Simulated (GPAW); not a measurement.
# 1T-HfS2 monolayer: work function by functional and basis, part 2 of 2

Aim: the work function of both faces of 1T-HfS2 monolayer, and its spread over functionals and bases. Where a layer proves gapped, the work function hangs on where the smearing puts the Fermi level, and the band edges take its place.

GPAW 26.7.0; GPAW, PAW setups; layer in a repeated cell with vacuum, relaxation of atoms and in-plane cell (the session's first sound run).

So far, upper work function (eV): step 3 (the slab's potential, PBE, GPAW) 5.79; step 6 (GPAW, PAW setups) 5.98; step 7 (LDA) 6.02; step 8 (revPBE) 5.69; step 9 (mode fd, grid spacing 0.18 Å, PBE, GPAW) 5.79.

## Step 10: Atomic orbitals: mode = "lcao" (continued)

Table of electrostatic potential energy of an electron (without an applied field's), less the Fermi level, planar mean by z:

```csv
z (Å),"electrostatic potential energy of an electron (without an applied field's), less the Fermi level, planar mean (eV)"
0.0,5.82
0.5,5.82
1.0,5.82
1.5,5.82
2.0,5.82
2.5,5.82
3.0,5.82
3.5,5.82
4.0,5.82
4.5,5.82
5.0,5.82
5.5,5.82
6.0,5.82
6.5,5.81
7.0,5.77
7.5,5.52
8.0,4.15
8.5,-1.95
9.0,-13.7
9.5,-6.94
10.0,-10.9
10.5,-17.3
11.0,-8.93
11.5,-8.13
12.0,-12.4
12.5,0.0587
13.0,4.63
13.5,5.61
14.0,5.79
14.5,5.82
15.0,5.82
15.5,5.82
16.0,5.82
16.5,5.82
17.0,5.82
17.5,5.82
18.0,5.82
18.5,5.82
19.0,5.82
19.5,5.82
20.0,5.82
20.5,5.82
```

The highest filled level lies 0.600 eV under the Fermi level, so the ionisation energy from the upper face is 5.821 + 0.600 = 6.421 eV, against 6.426 eV in the base run.

## Step 11: Cost and result by level

Times are for 1 thread of Arm Neoverse V2, shared host. The series side by side:

```csv
no.,run,upper ionisation energy (eV),time,memory (GiB)
1,pw,6.426,23 s,0.2
2,vdW DF2,6.805,31 s,0.36
3,RPBE,6.369,23 s,0.2
4,optPBE vdW,6.646,31 s,0.36
5,LDA,6.577,21 s,0.19
6,revPBE,6.359,23 s,0.2
7,fd,6.425,42 s,0.36
8,lcao,6.421,31 s,0.25
```

## Step 12: Side by side

Results and costs are gathered.

This step: comparison of work functions, dipole and cost (GPAW 26.7.0).

Ladder, by row:

```csv
step,code,"work function, upper (eV)","work function, lower (eV)",dipole (e Å),wall time (s),peak memory (GiB),threads
pw,GPAW,5.786,5.784,-2.19e-4,22.81,0.2,1
vdW-DF2,GPAW,6.114,6.112,-2.19e-4,31.41,0.36,1
RPBE,GPAW,5.696,5.694,-2.19e-4,22.75,0.2,1
optPBE-vdW,GPAW,5.981,5.979,-2.19e-4,31.3,0.36,1
LDA,GPAW,6.016,6.013,-2.19e-4,21.49,0.19,1
revPBE,GPAW,5.695,5.693,-2.19e-4,22.79,0.2,1
fd,GPAW,5.786,5.783,-1.36e-4,42.43,0.36,1
lcao,GPAW,5.821,5.819,-1.36e-4,31.1,0.25,1
```

## Step 13: A changed run

One more run, with changed settings.

This step: GPAW, PAW setups; slab in vacuum (GPAW 26.7.0).

File run.py:

```python
import json
import numpy as np
from ase import Atoms
from gpaw import GPAW, PW
from gpaw.external import ConstantElectricField

slab = Atoms(
    ['S', 'Hf', 'S'],
    positions=[
        [1.82652, 1.05454, 9.00000],
        [-0.00000, 0.00000, 10.44824],
        [0.00000, 2.10908, 11.89649]],
    cell=[[3.65304, 0.0, 0.0], [-1.82652, 3.16362, 0.0], [0.0, 0.0, 20.8965]],
    pbc=[True, True, False])

slab.calc = GPAW(mode=PW(400), xc='PBE', kpts={'size': (9, 9, 1), 'gamma': True},
                 occupations={'name': 'fermi-dirac', 'width': 0.05}, nbands='160%',
                 convergence={'density': 1e-05}, maxiter=50,
                 poissonsolver={'dipolelayer': 'xy'},
                 external=ConstantElectricField(3.0, [0, 0, 1]),
                 symmetry={'tolerance': 1e-3}, txt='slab.txt')
result = {}
energy = slab.get_potential_energy()
fermi = slab.calc.get_fermi_level()
v = slab.calc.get_electrostatic_potential().mean((0, 1)) - fermi
n = slab.calc.get_pseudo_density().mean((0, 1))
L = slab.cell[2, 2]
z = np.arange(len(v)) * L / len(v)
low, high = slab.positions[:, 2].min(), slab.positions[:, 2].max()
below, above = np.interp([low - 6.8, high + 6.8], z, v)
slopes = [np.interp(x, z, np.gradient(v, z)) for x in (low - 6.8, high + 6.8)]
eps = np.array([[slab.calc.get_eigenvalues(k, s) for k in range(len(slab.calc.get_ibz_k_points()))]
                for s in range(slab.calc.get_number_of_spins())]) - fermi
top, bottom = eps[eps < 0].max(), eps[eps > 0].min()
dipole = slab.get_dipole_moment()[2]
print(f'energy {energy:.4f} eV, Fermi level {fermi:.4f} eV, dipole {dipole:.5f} e A')
print(f'potential 6.8 A off the faces, from the Fermi level: lower {below:.4f} eV, upper {above:.4f} eV')
print(f'slope of the potential there: lower {slopes[0]:.5f}, upper {slopes[1]:.5f} eV/A')
print(f'nearest levels on the mesh: {top:.4f} and {bottom:.4f} eV')
print('magnetic moment', round(slab.get_magnetic_moment(), 3))
result.update(energy=energy, fermi=fermi, dipole=dipole, below=below, above=above, slopes=slopes, edges=[top, bottom],
              z=z.tolist(), v=v.tolist(), n=n.tolist(), positions=slab.positions.tolist(),
              forces=slab.get_forces(apply_constraint=False).tolist(), moments=slab.get_magnetic_moments().tolist())
json.dump(result, open('result.json', 'w'))
```

On the command line:

```sh
> OMP_NUM_THREADS=1 OPENBLAS_NUM_THREADS=1 python run.py
```

The job ended after 1.9 min (1 thread of Arm Neoverse V2, shared host; peak memory 0.28 GiB).

The run finished. A setting was moved off its sound value on purpose, so it serves as a test and not as the result.

The fault put into the input: a field far too strong (field = 3.0).

The two runs compared:

```csv
quantity,this run,sound run,difference
dipole along the normal (e·Å),1.8310,-2.190e-4,1.83
```

The two runs differ clearly in the dipole along the normal: 1.83 e·Å against -2.2e-4 e·Å.

## Step 14: Summary of results

| Property | Result |
| --- | --- |
| work function, both faces (Fermi level placed in the gap by the smearing) | 5.79 eV |
| ionisation energy from the upper face (highest filled level on the mesh) | 6.43 eV |
| electron affinity from the upper face (lowest empty Kohn-Sham level on the mesh) | 5.09 eV |
| dipole along the normal | -2.2e-4 e Å |

With plane waves and PBE the ionisation energy from the upper face is 6.43 eV and the Kohn-Sham electron affinity 5.09 eV. The levels nearest the Fermi level on the mesh lie 1.34 eV apart, so the slab is gapped there: the smearing puts the Fermi level inside the gap, and from either face the ionisation energy is the work function plus 0.64 eV. Both are Kohn-Sham levels on the mesh, and semilocal gaps are too small, so the affinity tends to come out too large and the ionisation energy too small. Work functions of a gapped slab move with the place of the Fermi level in the gap; over the runs without a planted fault the highest filled level on the mesh lies 6.36 (revPBE) to 6.80 eV (vdW-DF2) under the upper vacuum level. With elements this heavy, spin-orbit coupling can move band edges by tenths of an eV. The small printed dipole stands for a step of 3.4 meV from the lower to the upper face, and the probes find 2.1 meV; values this small are near the numerical noise of both. The layer's cell and atoms come from the relaxation; spin-orbit coupling and temperature are left out.

[Logs are printed without paths, hosts, clocks, repeated set-up lines and the standing remarks that a program may print on its own settings, such as how far it seeks lower states.]

[Hosts, paths, dates, database ids (printed as entryN), source tags and the programs' standing remarks are cut or masked in the printed files.]
